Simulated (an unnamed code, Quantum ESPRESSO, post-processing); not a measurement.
# The work function of Pb(111), 5 layers, one monolayer of O on fcc sites, level by level, part 5 of 6

Wanted: work functions and the surface dipole of Pb(111), 5 layers, one monolayer of O on fcc sites at several levels.

Quantum ESPRESSO 7.5; plane-wave DFT, PBE, GBRV ultrasoft pseudopotentials; geometry and cross-check by the unnamed code with PAW datasets.

So far. Step 9 (SCF with pw.x: LDA, GBRV ultrasoft): The upper face goes from 6.344 eV (PBE, GBRV) to 6.735 eV, a change of +0.390 eV. Step 10 (Self-consistent run: RPBE, GBRV ultrasoft): The upper face goes from 6.344 eV (PBE, GBRV) to 6.204 eV, a change of -0.141 eV.

### 11. Ground state: PBEsol, GBRV ultrasoft

Level of this step: plane-wave DFT, PBEsol, GBRV ultrasoft pseudopotentials (Quantum ESPRESSO 7.5).

The input, gbrv-pbesol.in:

```
&control
  prefix = 'gbrv-pbesol'
  outdir = './out'
  pseudo_dir = './pseudo'
  calculation = 'scf'
  tprnfor = .true.
/
&system
  ibrav = 0
  nat = 6
  ntyp = 2
  ecutwfc = 40
  ecutrho = 200
  occupations = 'smearing'
  smearing = 'mv'
  degauss = 0.02
  assume_isolated = 'esm'
  esm_bc = 'bc1'
/
&electrons
  conv_thr = 1e-07
  mixing_beta = 0.4
  electron_maxstep = 120
  mixing_mode = 'local-TF'
/
ATOMIC_SPECIES
  Pb  207.2000  pb_pbesol_v1.uspp.F.UPF
  O   15.9990  o_pbesol_v1.2.uspp.F.UPF
CELL_PARAMETERS angstrom
  3.50017856689006 0.00000000002887 0.00000000000000
  1.75008928342003 3.03124355672304 0.00000000000000
  0.00000000000000 0.00000000000000 30.43153533000000
ATOMIC_POSITIONS crystal
  Pb  0.666666666667 0.666666666667 -0.218652280787
  Pb  0.000000000000 0.000000000000 -0.124740363387
  Pb  0.333333333333 0.333333333333 -0.030828445987
  Pb  0.666666666667 0.666666666667 0.063170295669
  Pb  -0.000000000000 0.000000000000 0.185677271993
  O   0.333333333333 0.333333333333 0.218652280787
K_POINTS automatic
  12 12 1 0 0 0
```

The run is started by

```console
> OMP_NUM_THREADS=1 mpirun -n 4 pw.x -nk 4 -in gbrv-pbesol.in > gbrv-pbesol.out
```

Output:

```text
[banner, memory and clock lines left out]
Program PWSCF v.7.5 starts
[citation notice left out]

[...]
Message from routine setup:
[...]
bravais-lattice index     =            0
     lattice parameter (alat)  =       6.6144  a.u.
     unit-cell volume          =    2178.8709 (a.u.)^3
     number of atoms/cell      =            6
     number of atomic types    =            2
     number of electrons       =        76.00
     number of Kohn-Sham states=           46
     kinetic-energy cutoff     =      40.0000  Ry
     charge density cutoff     =     200.0000  Ry
     scf convergence threshold =      1.0E-07
     mixing beta               =       0.4000
     number of iterations used =            8  local-TF  mixing
     Exchange-correlation= SLA  PW   PSX  PSC
                           (   1   4  10   8   0   0   0)

     Effective Screening Medium Method
     Boundary Conditions: Vacuum-Slab-Vacuum
     total charge in unit cell        =   0.0000
     grid points for fit at edges     =        4

[...]
PseudoPot. # 1 for Pb read from file:
     ./pseudo/pb_pbesol_v1.uspp.F.UPF
     Pseudo is Ultrasoft + core correction, Zval = 14.0
     Generated by new atomic code, or converted to UPF format
     Using radial grid of  899 points,  6 beta functions with:
                l(1) =   0
                l(2) =   0
                l(3) =   1
                l(4) =   1
                l(5) =   2
                l(6) =   2
     Q(r) pseudized with  6 coefficients,  rinner =    1.000   1.000   1.000
                                                       1.000   1.000

     PseudoPot. # 2 for O  read from file:
     ./pseudo/o_pbesol_v1.2.uspp.F.UPF
     Pseudo is Ultrasoft + core correction, Zval =  6.0
     Generated by new atomic code, or converted to UPF format
     Using radial grid of  737 points,  5 beta functions with:
                l(1) =   0
                l(2) =   0
                l(3) =   1
                l(4) =   1
                l(5) =   2
     Q(r) pseudized with  8 coefficients,  rinner =    0.900   0.900   0.900
                                                       0.900   0.900

     atomic species   valence    mass     pseudopotential
     Pb               14.00   207.20000     Pb( 1.00)
     O                 6.00    15.99900     O ( 1.00)

      6 Sym. Ops. (no inversion) found

[...]
number of k points=    19  Marzari-Vanderbilt smearing, width (Ry)=  0.0200
[...]
Dense  grid:   103969 G-vectors     FFT dimensions: (  30,  30, 270)

     Smooth grid:    74349 G-vectors     FFT dimensions: (  27,  27, 240)

     Check: negative core charge=   -0.000007

     Initial potential from superposition of free atoms

     starting charge      75.9894, renormalised to      76.0000

     negative rho (up, down):  8.473E-02 0.000E+00
     Starting wfcs are   49 randomized atomic wfcs

     Self-consistent Calculation

     iteration #  1     ecut=    40.00 Ry     beta= 0.40
     Davidson diagonalization with overlap
     ethr =  1.00E-02,  avg # of iterations =  1.3

     negative rho (up, down):  8.369E-02 0.000E+00

     total energy              =    -851.46755309 Ry
     estimated scf accuracy    <       1.01796466 Ry

     iteration #  2     ecut=    40.00 Ry     beta= 0.40
[...]
negative rho (up, down):  8.306E-02 0.000E+00

[...]
total energy              =    -851.49700576 Ry
     estimated scf accuracy    <       0.30330093 Ry

     iteration #  3     ecut=    40.00 Ry     beta= 0.40
[...]
negative rho (up, down):  8.542E-02 0.000E+00

[...]
total energy              =    -851.57769977 Ry
     estimated scf accuracy    <       0.05657977 Ry

     iteration #  4     ecut=    40.00 Ry     beta= 0.40
[...]
c_bands:  4 eigenvalues not converged
     c_bands:  4 eigenvalues not converged
     c_bands:  1 eigenvalues not converged
     c_bands:  1 eigenvalues not converged
[...]
negative rho (up, down):  8.593E-02 0.000E+00

[...]
total energy              =    -851.61631854 Ry
     estimated scf accuracy    <       0.14125007 Ry

     iteration #  5     ecut=    40.00 Ry     beta= 0.40
[...]
c_bands:  2 eigenvalues not converged
     c_bands:  3 eigenvalues not converged
[...]
negative rho (up, down):  8.618E-02 0.000E+00

[...]
total energy              =    -851.59907908 Ry
     estimated scf accuracy    <       0.09860932 Ry

     iteration #  6     ecut=    40.00 Ry     beta= 0.40
[...]
c_bands:  3 eigenvalues not converged
[...]
negative rho (up, down):  8.613E-02 0.000E+00

[...]
total energy              =    -851.60795565 Ry
     estimated scf accuracy    <       0.01663363 Ry

[...]
iteration # 23     ecut=    40.00 Ry     beta= 0.40
[...]
negative rho (up, down):  8.699E-02 0.000E+00

[...]
total energy              =    -851.60892556 Ry
     estimated scf accuracy    <       0.00000045 Ry

     iteration # 24     ecut=    40.00 Ry     beta= 0.40
[...]
c_bands:  1 eigenvalues not converged
[...]
negative rho (up, down):  8.703E-02 0.000E+00

[...]
total energy              =    -851.60892920 Ry
     estimated scf accuracy    <       0.00000018 Ry

     iteration # 25     ecut=    40.00 Ry     beta= 0.40
[...]
negative rho (up, down):  8.702E-02 0.000E+00

[...]
total energy              =    -851.60892280 Ry
     estimated scf accuracy    <       0.00000015 Ry

     iteration # 26     ecut=    40.00 Ry     beta= 0.40
[...]
negative rho (up, down):  8.705E-02 0.000E+00

[...]
End of self-consistent calculation

          k = 0.0000 0.0000 0.0000 (  9415 PWs)   bands (ev):

   -23.3520 -22.1467 -22.1381 -22.1253 -22.1094 -22.1014 -22.1014 -22.0964
   -22.0964 -22.0811 -22.0811 -22.0738 -22.0738 -21.9762 -21.9762 -21.9653
   -21.9653 -21.9166 -21.9166 -21.8568 -21.8568 -21.7470 -21.7470 -21.5138
   -21.5138 -21.4680 -16.6437 -15.9635 -14.9365 -13.8275 -12.9990  -8.5846
    -7.4721  -7.4721  -6.8890  -6.4870  -4.6148  -2.9647  -1.6292  -0.7327
     0.2339   0.6484   0.6484   0.8183   1.1457   1.1467

          k =-0.0000 0.0962 0.0000 (  9379 PWs)   bands (ev):

   -23.3607 -22.1412 -22.1331 -22.1252 -22.1096 -22.0980 -22.0938 -22.0889
   -22.0811 -22.0797 -22.0686 -22.0652 -22.0584 -21.9870 -21.9814 -21.9685
   -21.9644 -21.9223 -21.9163 -21.8677 -21.8559 -21.7369 -21.7290 -21.5477
   -21.5158 -21.3873 -16.5251 -15.8470 -14.8263 -13.7312 -12.9680  -8.4660
    -7.7360  -7.5270  -6.8203  -6.3066  -4.4582  -2.8381  -1.5343  -0.7177
    -0.6455  -0.1181   0.1654   0.2653   0.6949   0.8908

[...]
the Fermi energy is    -5.1432 ev

!    total energy              =    -851.60890927 Ry
     estimated scf accuracy    <       0.00000005 Ry
     smearing contrib. (-TS)   =      -0.00017975 Ry
     internal energy E=F+TS    =    -851.60872952 Ry

     The total energy is F=E-TS. E is the sum of the following terms:
     one-electron contribution =   19034.09120548 Ry
     hartree contribution      =   -9503.36839095 Ry
     xc contribution           =    -322.30562580 Ry
     ewald contribution        =  -10060.02591825 Ry

     convergence has been achieved in  26 iterations

     negative rho (up, down):  8.705E-02 0.000E+00

     Forces acting on atoms (cartesian axes, Ry/au):

     atom    1 type  1   force =     0.00000000    0.00000000    0.00893021
     atom    2 type  1   force =     0.00000000    0.00000000   -0.00846895
     atom    3 type  1   force =    -0.00000000   -0.00000000    0.00722684
     atom    4 type  1   force =    -0.00000000   -0.00000000   -0.00402702
     atom    5 type  1   force =    -0.00000000   -0.00000000    0.00766611
     atom    6 type  2   force =     0.00000000    0.00000000   -0.01107189

     Total force =     0.020032     Total SCF correction =     0.001483

[...]
```

Numbers from this step:

| Item | Value |
| --- | --- |
| free energy | -11586.7295 eV |
| Fermi energy | -5.143 eV |
| vacuum line at the lower end of the cell, over the Fermi level | 3.885 eV |
| vacuum line at the upper end of the cell, over the Fermi level | 6.402 eV |

The potential energy, planar mean oscillates, so the rows of the table below give means over windows of 2.82 Å about each position, cut where the curve ends. Its maxima inside the range that stand out by 2 % of the span (Å: eV): -5.2: 1.43, -2.4: 1.35, 0.5: 1.41, 3.8: 3.11. Its minima: -6.7: -16.0, -3.8: -16.0, -0.9: -16.0, 1.9: -16.0, 5.6: -15.8.

Electrostatic potential energy of an electron; zero at the Fermi level. Table of potential energy, planar mean by z; means over each step:

```csv
z (Å),"potential energy, planar mean (eV)"
-13.81,3.88
-10.99,3.88
-8.17,-0.658
-5.35,-6.24
-2.53,-6.31
0.29,-6.26
3.11,-3.26
5.93,-7.60
8.75,6.20
11.57,6.40
14.39,6.40
```

The upper face goes from 6.344 eV (PBE, GBRV) to 6.402 eV, a change of +0.058 eV.

### 12. SCF with pw.x: no dipole correction

What happens without any correction? The same slab is run as a plain periodic cell.

Level of this step: plane-wave DFT, PBE, GBRV ultrasoft pseudopotentials (Quantum ESPRESSO 7.5).

The input, nodip.in:

```
&control
  prefix = 'nodip'
  outdir = './out'
  pseudo_dir = './pseudo'
  calculation = 'scf'
  tprnfor = .true.
/
&system
  ibrav = 0
  nat = 6
  ntyp = 2
  ecutwfc = 40
  ecutrho = 200
  occupations = 'smearing'
  smearing = 'mv'
  degauss = 0.02
/
&electrons
  conv_thr = 1e-07
  mixing_beta = 0.4
  electron_maxstep = 120
  mixing_mode = 'local-TF'
/
ATOMIC_SPECIES
  Pb  207.2000  pb_pbe_v1.uspp.F.UPF
  O   15.9990  o_pbe_v1.2.uspp.F.UPF
CELL_PARAMETERS angstrom
  3.50017856689006 0.00000000002887 0.00000000000000
  1.75008928342003 3.03124355672304 0.00000000000000
  0.00000000000000 0.00000000000000 30.43153533000000
ATOMIC_POSITIONS crystal
  Pb  0.666666666667 0.666666666667 0.272743386400
  Pb  0.000000000000 0.000000000000 0.366655303800
  Pb  0.333333333333 0.333333333333 0.460567221200
  Pb  0.666666666667 0.666666666667 0.554565962855
  Pb  -0.000000000000 0.000000000000 0.677072939179
  O   0.333333333333 0.333333333333 0.710047947973
K_POINTS automatic
  12 12 1 0 0 0
```

The run is started by

```console
> OMP_NUM_THREADS=1 mpirun -n 4 pw.x -nk 4 -in nodip.in > nodip.out
```

Output:

```text
[banner, memory and clock lines left out]
Program PWSCF v.7.5 starts
[citation notice left out]

[...]
Message from routine setup:
[...]
bravais-lattice index     =            0
     lattice parameter (alat)  =       6.6144  a.u.
     unit-cell volume          =    2178.8709 (a.u.)^3
     number of atoms/cell      =            6
     number of atomic types    =            2
     number of electrons       =        76.00
     number of Kohn-Sham states=           46
     kinetic-energy cutoff     =      40.0000  Ry
     charge density cutoff     =     200.0000  Ry
     scf convergence threshold =      1.0E-07
     mixing beta               =       0.4000
     number of iterations used =            8  local-TF  mixing
     Exchange-correlation= SLA  PW   PBE  PBE
                           (   1   4   3   4   0   0   0)

[...]
PseudoPot. # 1 for Pb read from file:
     ./pseudo/pb_pbe_v1.uspp.F.UPF
     Pseudo is Ultrasoft + core correction, Zval = 14.0
     Generated by new atomic code, or converted to UPF format
     Using radial grid of  899 points,  6 beta functions with:
                l(1) =   0
                l(2) =   0
                l(3) =   1
                l(4) =   1
                l(5) =   2
                l(6) =   2
     Q(r) pseudized with  6 coefficients,  rinner =    1.000   1.000   1.000
                                                       1.000   1.000

     PseudoPot. # 2 for O  read from file:
     ./pseudo/o_pbe_v1.2.uspp.F.UPF
     Pseudo is Ultrasoft + core correction, Zval =  6.0
     Generated by new atomic code, or converted to UPF format
     Using radial grid of  737 points,  5 beta functions with:
                l(1) =   0
                l(2) =   0
                l(3) =   1
                l(4) =   1
                l(5) =   2
     Q(r) pseudized with  8 coefficients,  rinner =    0.900   0.900   0.900
                                                       0.900   0.900

     atomic species   valence    mass     pseudopotential
     Pb               14.00   207.20000     Pb( 1.00)
     O                 6.00    15.99900     O ( 1.00)

      6 Sym. Ops. (no inversion) found

[...]
number of k points=    19  Marzari-Vanderbilt smearing, width (Ry)=  0.0200
[...]
Dense  grid:   103969 G-vectors     FFT dimensions: (  30,  30, 270)

     Smooth grid:    74349 G-vectors     FFT dimensions: (  27,  27, 240)

     Check: negative core charge=   -0.000007

     Initial potential from superposition of free atoms

     starting charge      75.9882, renormalised to      76.0000

     negative rho (up, down):  8.742E-02 0.000E+00
     Starting wfcs are   49 randomized atomic wfcs

     Self-consistent Calculation

     iteration #  1     ecut=    40.00 Ry     beta= 0.40
     Davidson diagonalization with overlap
     ethr =  1.00E-02,  avg # of iterations =  2.7

     negative rho (up, down):  8.541E-02 0.000E+00

     total energy              =    -853.02052661 Ry
     estimated scf accuracy    <       1.01740833 Ry

     iteration #  2     ecut=    40.00 Ry     beta= 0.40
[...]
negative rho (up, down):  8.445E-02 0.000E+00

[...]
total energy              =    -853.00709740 Ry
     estimated scf accuracy    <       0.27294568 Ry

     iteration #  3     ecut=    40.00 Ry     beta= 0.40
[...]
negative rho (up, down):  8.735E-02 0.000E+00

[...]
total energy              =    -853.03123858 Ry
     estimated scf accuracy    <       0.04234423 Ry

     iteration #  4     ecut=    40.00 Ry     beta= 0.40
[...]
negative rho (up, down):  9.063E-02 0.000E+00

[...]
total energy              =    -853.02842311 Ry
     estimated scf accuracy    <       0.05188057 Ry

     iteration #  5     ecut=    40.00 Ry     beta= 0.40
[...]
negative rho (up, down):  9.384E-02 0.000E+00

[...]
total energy              =    -853.03263284 Ry
     estimated scf accuracy    <       0.01347496 Ry

     iteration #  6     ecut=    40.00 Ry     beta= 0.40
[...]
negative rho (up, down):  9.504E-02 0.000E+00

[...]
total energy              =    -853.03213650 Ry
     estimated scf accuracy    <       0.01310689 Ry

[...]
iteration # 15     ecut=    40.00 Ry     beta= 0.40
[...]
negative rho (up, down):  8.992E-02 0.000E+00

[...]
total energy              =    -853.03151807 Ry
     estimated scf accuracy    <       0.00000124 Ry

     iteration # 16     ecut=    40.00 Ry     beta= 0.40
[...]
negative rho (up, down):  8.987E-02 0.000E+00

[...]
total energy              =    -853.03151762 Ry
     estimated scf accuracy    <       0.00000074 Ry

     iteration # 17     ecut=    40.00 Ry     beta= 0.40
[...]
negative rho (up, down):  8.977E-02 0.000E+00

[...]
total energy              =    -853.03151784 Ry
     estimated scf accuracy    <       0.00000034 Ry

     iteration # 18     ecut=    40.00 Ry     beta= 0.40
[...]
negative rho (up, down):  8.973E-02 0.000E+00

[...]
End of self-consistent calculation

          k = 0.0000 0.0000 0.0000 (  9415 PWs)   bands (ev):

   -15.4348 -14.1751 -14.1632 -14.1561 -14.1410 -14.1358 -14.1358 -14.1281
   -14.1281 -14.1106 -14.1106 -14.0998 -14.0998 -14.0095 -14.0095 -13.9942
   -13.9942 -13.9475 -13.9475 -13.8909 -13.8909 -13.8296 -13.8296 -13.6015
   -13.6015 -13.5582  -8.5912  -7.9103  -6.8845  -5.7808  -5.0037  -0.5305
     0.5123   0.5123   1.1204   1.5152   3.4443   5.0889   6.6337   7.4727
     8.0842   8.4125   8.6956   8.6956   9.1924   9.4120

          k =-0.0000 0.0962 0.0000 (  9379 PWs)   bands (ev):

   -15.4441 -14.1704 -14.1606 -14.1550 -14.1412 -14.1305 -14.1237 -14.1226
   -14.1134 -14.1092 -14.0965 -14.0949 -14.0847 -14.0194 -14.0139 -13.9978
   -13.9939 -13.9533 -13.9472 -13.9017 -13.8900 -13.8197 -13.8117 -13.6358
   -13.6036 -13.4772  -8.4727  -7.7938  -6.7744  -5.6847  -4.9718  -0.4128
     0.2521   0.4582   1.1864   1.6994   3.5997   5.2136   6.7134   7.3773
     7.5226   7.9176   8.1830   8.2114   8.4667   8.7267

[...]
the Fermi energy is     2.9071 ev

!    total energy              =    -853.03151790 Ry
     estimated scf accuracy    <       0.00000003 Ry
     smearing contrib. (-TS)   =      -0.00025379 Ry
     internal energy E=F+TS    =    -853.03126411 Ry

     The total energy is F=E-TS. E is the sum of the following terms:
     one-electron contribution =   -4366.76515122 Ry
     hartree contribution      =    2219.36389695 Ry
     xc contribution           =    -324.16648559 Ry
     ewald contribution        =    1618.53647575 Ry

     convergence has been achieved in  18 iterations

     negative rho (up, down):  8.973E-02 0.000E+00

     Forces acting on atoms (cartesian axes, Ry/au):

     atom    1 type  1   force =     0.00000000    0.00000000    0.00134136
     atom    2 type  1   force =     0.00000000    0.00000000   -0.00874790
     atom    3 type  1   force =     0.00000000    0.00000000    0.00772342
     atom    4 type  1   force =     0.00000000    0.00000000   -0.00082116
     atom    5 type  1   force =     0.00000000    0.00000000   -0.00038652
     atom    6 type  2   force =     0.00000000    0.00000000    0.00089080

     Total force =     0.011815     Total SCF correction =     0.000527

[...]
```

### 13. Potential by pp.x

The input, nodip.pot.in:

```
&inputpp
  prefix = 'nodip'
  outdir = './out'
  filplot = 'nodip.pot.dat'
  plot_num = 11
/
```

The run is started by

```console
> OMP_NUM_THREADS=1 mpirun -n 4 pp.x -in nodip.pot.in > nodip.pot.out
```

The potential energy, planar mean oscillates, so the rows of the table below give means over windows of 3.1 Å about each position, cut where the curve ends. Its maxima inside the range that stand out by 2 % of the span (Å: eV): 9.7: 1.22, 12.6: 1.12, 15.4: 1.22, 18.7: 2.88, 23.4: 6.02. Its minima: 8.3: -16.1, 11.2: -16.2, 14.0: -16.2, 16.9: -16.1, 20.6: -16.0.

Electrostatic potential energy of an electron; zero at the Fermi level. Table of potential energy, planar mean by z; means over each step:

| z (Å) | potential energy, planar mean (eV) |
| --- | --- |
| 1.55 | 4.62 |
| 4.65 | 4.07 |
| 7.75 | -5.32 |
| 10.85 | -6.05 |
| 13.95 | -5.99 |
| 17.05 | -5.71 |
| 20.15 | -6.43 |
| 23.25 | 4.67 |
| 26.35 | 5.58 |
| 29.45 | 5.11 |

The vacuum now slopes by 169 meV/Å: the images' field stands in it, and it also polarises the slab.

### 14. All levels side by side

All levels:

```
                                                                 level  upper face (eV)  lower face (eV)  dipole (e Å)  CPU time (s)
                                                 QE PBE GBRV, sawtooth            6.337             3.78       -0.1499             -
                                                  QE PBE GBRV, ESM bc1            6.344            3.788             -             -
                                        QE LDA GBRV ultrasoft, ESM bc1            6.735            4.087             -             -
                                       QE RPBE GBRV ultrasoft, ESM bc1            6.204            3.639             -             -
                                     QE PBEsol GBRV ultrasoft, ESM bc1            6.402            3.885             -             -
QE PBE GBRV, periodic uncorrected (sloping vacuum, so no single level)             5.41            4.459             -             -
              unnamed PBE PAW, sawtooth (time of the whole relaxation)            6.299            3.774       -0.1481         182.6
```

The times are CPU seconds on a shared host.

(Continued in part 6 of 6.)

[Logs are printed without paths, hosts, clocks, repeated set-up lines and the standing remarks that a program may print on its own settings, such as how far it seeks lower states.]

[Hosts, paths, dates, database ids (printed as entryN), source tags and the programs' standing remarks are cut or masked in the printed files.]

[Maps of the electrostatic potential energy from the unnamed code leave out the sawtooth potential of an applied field or a dipole correction, so their vacuum need not be flat; planar profiles and work functions include it.]
